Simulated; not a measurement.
# Electron–phonon scattering in YbAl3 (Pm-3m), part 2 of 4

The plan: relax YbAl3 (Pm-3m), check its phonons, and, if the lattice is stable, compute its Eliashberg function and ρ(T).

DFT PBEsol, scalar-relativistic, plane waves, PAW.

So far. Step 2 (Relaxing cell and atoms): The largest force is now zero by symmetry and the largest stress component 0.037 GPa, small enough for phonons. The relaxed cell has a = 4.179 Å (conventional setting).

### 3. Phonons: q 2×2×2, k 4×4×4

Before any scattering is computed, the phonons show whether the structure is a minimum.

File input.yaml:

```yaml
crystal:
  lattice:
    - [4.1794522304, 0.0, 0.0]
    - [0.0, 4.1794522304, 0.0]
    - [0.0, 0.0, 4.1794522304]
  atoms:
    - { symbol: Yb, position: [0.0, 0.0, 0.0] }
    - { symbol: Al, position: [0.0, 0.5, 0.5] }
    - { symbol: Al, position: [0.5, 0.5, 0.0] }
    - { symbol: Al, position: [0.5, 0.0, 0.5] }
kpoints:
  mp_grid: { grid: [4, 4, 4] }
hamiltonian:
  xc: pbesol
scf:
  occupations: { method: methfessel_paxton, width: 0.2 }
output:
  eigenvalues: true
phonons:
  method: dfpt
  qmesh: [2, 2, 2]
  temperatures: { t_max: 1000, t_step: 50 }
  qpath:
    path:
      - [[0.0, 0.0, 0.0], [0.0, 0.5, 0.0], [0.5, 0.5, 0.0], [0.0, 0.0, 0.0], [0.5, 0.5, 0.5], [0.0, 0.5, 0.0]]
      - [[0.5, 0.5, 0.5], [0.5, 0.5, 0.0]]
    npoints: 10
```

On the command line:

```console
dft run input.yaml --threads 4 --pin off --max-ram 10240MiB --backend cpu --events-out ev --progress --plain --runs-dir out
```

Numbers of over 12 decimals in the logs are rounded to 6 here.

Log:

```text
[...]
Crystal: 4 atoms, lattice volume = 73.006 Å³
Basis set: ecut = 420 eV, 1365 PW (Γ), exchange–correlation on 60×60×60 points (8 copies of the dense FFT grid, shifted against one another)
Bands: 21, of which v1, the nominal top of the filled ones, is band 17 counted from 1 (16 counted from 0)
Symmetry: 48 space group operations
k-points: 10 of 64
[...]
SCF iter   1: F=—  HF=-15252.630527 eV  |F-HF|=—  |Δ(HF+E_count)|=         —  Δρ=1.72e-1  dr2=1.87e1  ethr=3.10e-3  ⟨swp⟩=5.6  Hψ=1008  notcnv=0
[...]
SCF iter  14: F=-15251.638454 eV  HF=-15251.638454 eV  |F-HF|=1.82e-12  |Δ(HF+E_count)|=  1.46e-11  S|Δr|=    0.00e0  Δρ=1.82e-8  dr2=1.86e-13  ethr=1.00e-12  ⟨swp⟩=5.7  Hψ=946  notcnv=0
SCF 1 converged in 14 iterations: F = -15251.638454 eV  dr2 = 1.86e-13
[...]
phonons: the bands overlap, so this run is a metal and interpolates without the dipole-dipole term. If the crystal is really an insulator or semiconductor, its LO-TO splitting is missing
NSCF: frozen V_eff on 10 k-points
WARN: eigensolver did not converge in 2 slots of this pass, the one above among them; of largest residual over every band (k=3): 1 band(s) unlocked (lowest unlocked band 20, counted from 0; max residual 2.51e-4 eV among the unlocked bands, 2.51e-4 eV over every band); of lowest unlocked band (k=3): band 20
[...]
DFPT response loops at q = (0, 0, 0) (fractional): preconditioner auto → Kerker (q_TF=auto, 2.390 Å⁻¹) (partly filled bands, converged f_vac=0.000); β = 1.00, the filter's whole step (`scf.mixing.beta` (0.50) is not read by the response loops under this deck's `scf.mixing.preconditioner`; to damp them name `kerker` or `kerker_dos`, under which they read `scf.mixing.beta`, and type it under 1.00, their step now; both keys bind the ground state too); Broyden in place of MSR1
[...]
SCF converged after 14 iterations
Stability not checked: this state was not tested for a lower state beside it, because cold or Methfessel-Paxton smearing, or corrected tetrahedra, fill the levels in a way that the test cannot read (fill_not_monotonic; see scf.lower_state_search)
Free energy (F): -15251.638454 eV
[...]
Internal energy: -15251.734710 eV  (E = F + TS)
E sigma→0 (E₀):  -15251.662518 eV
Entropy (-TS):   0.096256 eV (24.064 meV/atom)
Fermi energy:    10.176995 eV
Step filling:    the computed levels leave a gap of 0.1249 eV = 0.6 smearing widths at the electron count; against every level under it full and every level over it empty, smearing changes F+E_penalty+E_count by +43.764 meV and its σ→0 estimate by +19.700 meV
[...]
--- Band table (eV; the first three rows and the last of 10) ---
  k-point 0: bands = [... 13 lower, 9.9749, 10.1802, 10.1802, 10.1802, 11.9062, 13.0317, 13.0317, 13.0317]
  k-point 1: bands = [... 13 lower, 9.9636, 10.0748, 10.0748, 10.6182, 12.3462, 12.3462, 12.9810, 13.3393]
  k-point 2: bands = [... 13 lower, 9.9530, 9.9772, 9.9772, 11.3987, 12.1058, 12.1058, 12.3350, 13.7396]
  k-point 9: bands = [... 13 lower, 9.9585, 9.9800, 9.9800, 9.9800, 10.0427, 11.5724, 15.6529, 15.6529]
--- Phonons (Γ-DFPT): 3 representative perturbations + reference (Σ response iterations 9) ---
  ASR residual: 1.764e-5 → 0.000e0 eV/Å²; symmetrization residual: 1.797e-6 eV/Å²
  ASR residual per site (eV/Å²): 1.00e-5 1.76e-5 1.76e-5 1.76e-5
  Γ frequencies (cm⁻¹): 0.00 0.00 0.00 182.61 182.61 182.61 240.51 240.51 240.51 269.81 269.81 269.81
--- Phonons (arbitrary-q DFPT): 4 irreducible q on the 2×2×2 mesh ---
  q = [0.0000, 0.0000, 0.0000] (star 1, of the zone-centre solve; hermiticity 3.69e-7, symmetrization 1.62e-12): -0.00 -0.00 0.00 182.61 182.61 182.61 240.51 240.51 240.51 269.81 269.81 269.81
  q = [0.0000, 0.0000, -0.5000] (star 3, 7 solved perturbations in 171 linear systems a pass and spin channel, the states on 27 of 64 k-point pairs; hermiticity 4.57e-7, symmetrization 1.27e-12): 106.48 106.48 127.22 170.87 170.87 202.76 239.84 253.06 253.06 260.44 260.44 264.80
[...]
sum rule: each row above includes the acoustic sum rule's correction from the zone centre's row sums; it moved no ω² by more than (0.42 cm⁻¹)²
  mesh force constants: q→R imaginary residual 1.13e-17; ASR residual 1.764e-5 → 0.000e0 eV/Å²; symmetrization residual 8.882e-15 eV/Å²
  interpolated dispersion: 62 rows × 12 modes
  density of states and harmonic sums: on the 16×16×16 q-mesh, interpolated from the force constants of a 2×2×2 supercell (no non-analytic term)
  largest difference from the sums on the solved wave vectors: F 8.31e-2 eV, S 1.15e-4 and C_V 3.23e-5 eV/K
  zero-point energy: 0.149060 eV/cell   skipped modes (ω ≤ 0): 3   left out of the sums: 6.10e-5 of the cell's modes: C_V's classical limit lies that fraction below 3 k_B per atom; for a crystal, a wire or a layer, F and S can be off by more, and a phonons.interpolated_qmesh denser along its periods is the remedy for the sampling
```

Run time: 21 s. Hardware: 4 threads of Arm Neoverse V2, shared host; peak memory 0.51 GiB.

Numbers from this step:

- zero point energy: 0.1491 eV/cell
- share of imaginary modes in the plain interpolation between solved wavevectors: 0
- highest frequency, solved or plainly interpolated: 291.3 cm⁻¹
- Debye temperature (second moment): 393 K

Solved on the 2×2×2 mesh alone; all other wavevectors are interpolated. The phonon branches at the labelled points (cm⁻¹):

```
    point  branch 1  branch 2  branch 3  branch 4  branch 9  branch 10  branch 11  branch 12
        Γ         0         0         0       183       240        270        270        270
  halfway        70        70        91       180       253        259        267        267
        X       106       106       127       171       253        260        260        265
  halfway       108       116       118       159       255        257        260        283
        M       109       109       131       147       248        266        266        291
  halfway        80        94       115       168       256        262        263        273
        Γ         0         0         0       183       240        270        270        270
  halfway        90        90       127       163       243        270        275        275
        R        88        88        88       129       278        288        288        288
  halfway       101       107       117       153       244        272        273        286
        X       106       106       127       171       253        260        260        265
jump to R        88        88        88       129       278        288        288        288
  halfway        99        99       111       139       262        279        279        290
        M       109       109       131       147       248        266        266        291
```

Lowest modes at the softest wavevector of the mesh. Modes at q = (0.500, 0.500, 0.500), with each element's share of the kinetic energy:

```
mode  frequency (cm⁻¹)  Yb %  Al %
   1              88.0    91     9
   2              88.0    91     9
   3              88.0    91     9
   4             129.2     0   100
   5             129.2     0   100
   6             234.6     0   100
```

Displacements in mode 2 (88.0 cm⁻¹), the largest set to 1, in the home cell:
```
Yb1 0.00 0.19 1.00
Al2 0.00 0.58 0.11
Al3 0.11 0.00 0.00
Al4 0.58 0.00 0.00
```

Displacements in mode 6 (234.6 cm⁻¹), the largest set to 1, in the home cell:
```
Yb1  0.00  0.00  0.00
Al2  0.00  0.59 -0.37
Al3  0.37 -1.00  0.00
Al4 -0.59  0.00  1.00
```

Among the solved wavevectors the lowest mode, translations apart, is 88 cm⁻¹, so these are real on this k mesh.

### 4. Electron–phonon run: q 2×2×2, k 4×4×4, scattering 8×8×8

A first run on coarse meshes.

Edit input.yaml of step 3 so:

```diff
@@ -27 +27,6 @@
     npoints: 10
+  electrical_resistivity:
+    mesh: [8, 8, 8]
+    temperatures: [20.0, 50.0, 77.0, 100.0, 150.0, 200.0, 300.0, 400.0, 600.0, 800.0]
+  superconductivity: { mesh: [8, 8, 8], eliashberg_equations: false }
+  electron_occupations: "off"
```

Log:

```text
[...]
Crystal: 4 atoms, lattice volume = 73.006 Å³
Basis set: ecut = 420 eV, 1365 PW (Γ), exchange–correlation on 60×60×60 points (8 copies of the dense FFT grid, shifted against one another)
Bands: 21, of which v1, the nominal top of the filled ones, is band 17 counted from 1 (16 counted from 0)
Symmetry: 48 space group operations
k-points: 10 of 64
[...]
SCF iter   1: F=—  HF=-15252.630527 eV  |F-HF|=—  |Δ(HF+E_count)|=         —  Δρ=1.72e-1  dr2=1.87e1  ethr=3.10e-3  ⟨swp⟩=5.6  Hψ=1008  notcnv=0
[...]
SCF iter  14: F=-15251.638454 eV  HF=-15251.638454 eV  |F-HF|=1.82e-12  |Δ(HF+E_count)|=  1.46e-11  S|Δr|=    0.00e0  Δρ=1.82e-8  dr2=1.86e-13  ethr=1.00e-12  ⟨swp⟩=5.7  Hψ=946  notcnv=0
SCF 1 converged in 14 iterations: F = -15251.638454 eV  dr2 = 1.86e-13
[...]
SCF iter   1: F=—  HF=-15252.630527 eV  |F-HF|=—  |Δ(HF+E_count)|=         —  Δρ=1.72e-1  dr2=1.87e1  ethr=3.10e-3  ⟨swp⟩=5.6  Hψ=1008  notcnv=0
[...]
SCF iter  14: F=-15251.638454 eV  HF=-15251.638454 eV  |F-HF|=3.64e-12  |Δ(HF+E_count)|=  1.09e-11  S|Δr|=    0.00e0  Δρ=1.81e-8  dr2=1.86e-13  ethr=1.00e-12  ⟨swp⟩=3.0  Hψ=510  notcnv=0
SCF 2 converged in 14 iterations: F = -15251.638454 eV  dr2 = 1.86e-13
[...]
SCF converged after 14 iterations
[...]
Free energy (F): -15251.638454 eV
[...]
Internal energy: -15251.734710 eV  (E = F + TS)
E sigma→0 (E₀):  -15251.662518 eV
Entropy (-TS):   0.096256 eV (24.064 meV/atom)
Fermi energy:    10.176995 eV
[...]
--- Band table (eV; the first three rows and the last of 10) ---
  k-point 0: bands = [... 13 lower, 9.9749, 10.1802, 10.1802, 10.1802, 11.9062, 13.0317, 13.0317, 13.0317]
  k-point 1: bands = [... 13 lower, 9.9636, 10.0748, 10.0748, 10.6182, 12.3462, 12.3462, 12.9810, 13.3393]
  k-point 2: bands = [... 13 lower, 9.9530, 9.9772, 9.9772, 11.3987, 12.1058, 12.1058, 12.3350, 13.7396]
  k-point 9: bands = [... 13 lower, 9.9585, 9.9800, 9.9800, 9.9800, 10.0427, 11.5724, 15.6529, 15.6529]
[...]
ASR residual: 1.598e-5 → 0.000e0 eV/Å²; symmetrization residual: 1.512e-7 eV/Å²
  ASR residual per site (eV/Å²): 6.27e-6 1.60e-5 1.60e-5 1.60e-5
[...]
--- Phonons (arbitrary-q DFPT): 4 irreducible q on the 2×2×2 mesh ---
[...]
interpolated dispersion: 62 rows × 12 modes
[...]
--- Electrical resistivity: potentials and phonons of a 2×2×2 supercell ---
  scattering by harmonic phonons alone, with no dipole-dipole term; scattering by other electrons, impurities, surfaces and spin disorder is left out, and so is spin–orbit coupling
  the resistivity is that of a variational response, whose dependence on the energy is improved iteratively
  at the Fermi level of each mesh (of a tensor a third of its trace):
           mesh   spin    states/(eV spin)  plasma energy (eV)         λ      λ_tr    ħω_log (meV)
          8×8×8                     4.4096              4.3860    0.8947    1.0537          24.883
          4×4×4                    28.3088              3.2594    5.5622    7.3628          29.383
  resistivity on the deck's mesh, µΩ·cm:
     T (K)       trace/3  mesh converged            xx            yy            zz    lowest order   relaxation time
     20.00     5.4912e-3              no     5.4912e-3     5.4912e-3     5.4912e-3       3.6659e-2         7.2607e-3
     50.00     2.8797e-1              no     2.8797e-1     2.8797e-1     2.8797e-1       6.1438e-1         2.8538e-1
     77.00      1.0244e0              no      1.0244e0      1.0244e0      1.0244e0        1.5442e0         9.6408e-1
    100.00      1.8666e0              no      1.8666e0      1.8666e0      1.8666e0        2.4808e0          1.7533e0
    150.00      3.8802e0              no      3.8802e0      3.8802e0      3.8802e0        4.5873e0          3.6888e0
    200.00      5.7984e0              no      5.7984e0      5.7984e0      5.7984e0        6.6069e0          5.5506e0
    300.00      9.3819e0              no      9.3819e0      9.3819e0      9.3819e0        1.0417e1          9.0266e0
    400.00      1.2781e1              no      1.2781e1      1.2781e1      1.2781e1        1.4115e1          1.2318e1
    600.00      1.9478e1              no      1.9478e1      1.9478e1      1.9478e1        2.1440e1          1.8833e1
    800.00      2.5977e1              no      2.5977e1      2.5977e1      2.5977e1        2.8539e1          2.5211e1
  mean free path at 20 K (of a tensor a third of its trace): 33018 nm by what each carries, 27490 by the Fermi surface alone
  Hall coefficient in a weak field at 20 K (a third of the trace): -2.593e-10 m³/C (how far it moves between the two finest meshes is not known); by each state's relaxation time: -4.401e-11 m³/C; by a constant relaxation time: -2.093e-10 m³/C
[...]
the resistivity times a path that all electrons share, by the Fermi surface of the deck's mesh alone (a third of the trace): 1.510e-15 Ω·m²
  not converged in the mesh (λ; λ_tr; the resistivity at 20 K by 18.51 %; the resistivity at 50 K by 14.46 %; the resistivity at 77 K by 23.36 %; the resistivity at 100 K by 31.88 %; the resistivity at 150 K by 44.65 %; the resistivity at 200 K by 45.89 %; the resistivity at 300 K by 53.32 %; the resistivity at 400 K by 52.20 %; the resistivity at 600 K by 51.33 %; the resistivity at 800 K by 51.38 %): between neighb [...]
  vibrations of 8 cells: unjudged by the run; compare a larger repeat
  the changes of the potential over all sites missed a rigid shift's by 0.00 % (the site terms' by 0.01 %)
  between the force constants' wavevectors the phonons are obtained by Fourier interpolation alone: phonons.electron_occupations is off
--- Superconductivity: potentials and phonons of a 2×2×2 supercell ---
  pairing by harmonic phonons, in the closed forms alone; spin fluctuations are left out, and so is spin–orbit coupling
           mesh         λ    ħω_log (meV)  μ* declared at (meV)
          8×8×8    0.8947          24.883               27.650
          4×4×4    5.5622          29.383               29.705
  λ by the species' shares of the modes' patterns: Yb 0.1198, Al 0.7748
  transition temperature on the deck's mesh (K), isotropic and anisotropic, restricted to the Fermi surface (FSR) and over the full bandwidth (FBW), and the last with the density of states resolved in a narrower window:
        μ*   McMillan   Allen–Dynes      iso. FSR      iso. FBW    aniso. FSR    aniso. FBW  narrow window
      0.08     18.638        19.684             -             -             -             -              -
      0.10     16.737        17.593             -             -             -             -              -
      0.12     14.888        15.586             -             -             -             -              -
      0.13     13.986        14.616             -             -             -             -              -
      0.14     13.102        13.668             -             -             -             -              -
      0.16     11.389        11.844             -             -             -             -              -
      0.20      8.229         8.514             -             -             -             -              -
  not judged without the Eliashberg equations: between neighbouring meshes, the two finest first, λ moves by 521.71 %
  vibrations of 8 cells: unjudged by the run; compare a larger repeat
[...]
```

Wall time 66 s (4 threads); peak memory 1.2 GiB.

This step gave:

- resistivity at 300 K: 9.382 μΩ cm
- coupling constant λ: 0.8947
- density of states at the Fermi level: 4.41 states/eV a spin and cell
- log mean phonon energy ħω_log: 24.88 meV
- transport coupling constant λ_tr: 1.054, 1.054, 1.054 (xx, yy, zz)
- Drude plasma energy: 4.386, 4.386, 4.386 eV (xx, yy, zz)
- resistivity times mean free path: 15.1, 15.1, 15.1 × 10⁻¹⁶ Ω m² (xx, yy, zz)
- second-moment phonon energy ħω₂: 27.65 meV

The Eliashberg function α²F has structure finer than the step of the table below, so its rows give means over 2 meV, whole bins alone (the curve runs from 0.141 to 36.0 meV). Peaks (meV: height): α²F 29.2: 10.5, 30.6: 2.29; α²F tr 12.3: 0.684, 15.1: 0.472, 21.6: 0.442, 29.8: 1.22, 33.1: 2.70.

Table of Eliashberg function α²F by phonon energy; means over each step:

```
phonon energy (meV)      α²F   α²F tr
                  2   1.5e-4   3.8e-4
                  4  0.00261  0.00621
                  6   0.0194   0.0341
                  8   0.0453   0.0841
                 10   0.0673    0.182
                 12    0.145    0.439
                 14   0.0650    0.213
                 16   0.0296    0.108
                 18   0.0306    0.119
                 20   0.0800    0.226
                 22   0.0917    0.282
                 24   0.0754    0.203
                 26   0.0823    0.338
                 28    0.530    0.339
                 30     3.62    0.937
                 32    0.354    0.993
                 34    0.387     1.31
```

Resistivity, by row:

```
T (K)  ρ_xx (μΩ cm)      ρ_yy      ρ_zz  ρ by Ziman's lowest order, mean  ρ by relaxation times, mean  within 2 % of the coarser mesh
   20      0.005491  0.005491  0.005491                          0.03666                     0.007261                              no
   50         0.288     0.288     0.288                           0.6144                       0.2854                              no
   77         1.024     1.024     1.024                            1.544                       0.9641                              no
  100         1.867     1.867     1.867                            2.481                        1.753                              no
  150          3.88      3.88      3.88                            4.587                        3.689                              no
  200         5.798     5.798     5.798                            6.607                        5.551                              no
  300         9.382     9.382     9.382                            10.42                        9.027                              no
  400         12.78     12.78     12.78                            14.12                        12.32                              no
  600         19.48     19.48     19.48                            21.44                        18.83                              no
  800         25.98     25.98     25.98                            28.54                        25.21                              no
```

Some states were left unconverged by the eigensolver. By its own test the run is not converged in the mesh. λ = 0.895 and 9.38 μΩ cm at 300 K. The run's own test puts 53 % between its two finest meshes on the component of the resistivity at 300 K that moves most, so it is not converged. By the run's own test λ moves by 522 % between its two finest scattering meshes.

(Continued in part 3 of 4.)

[Logs are printed without paths, hosts, clocks, repeated set-up lines and the standing remarks that a program may print on its own settings, such as how far it seeks lower states.]

[Hosts, paths, dates, database ids (printed as entryN), source tags and the programs' standing remarks are cut or masked in the printed files.]
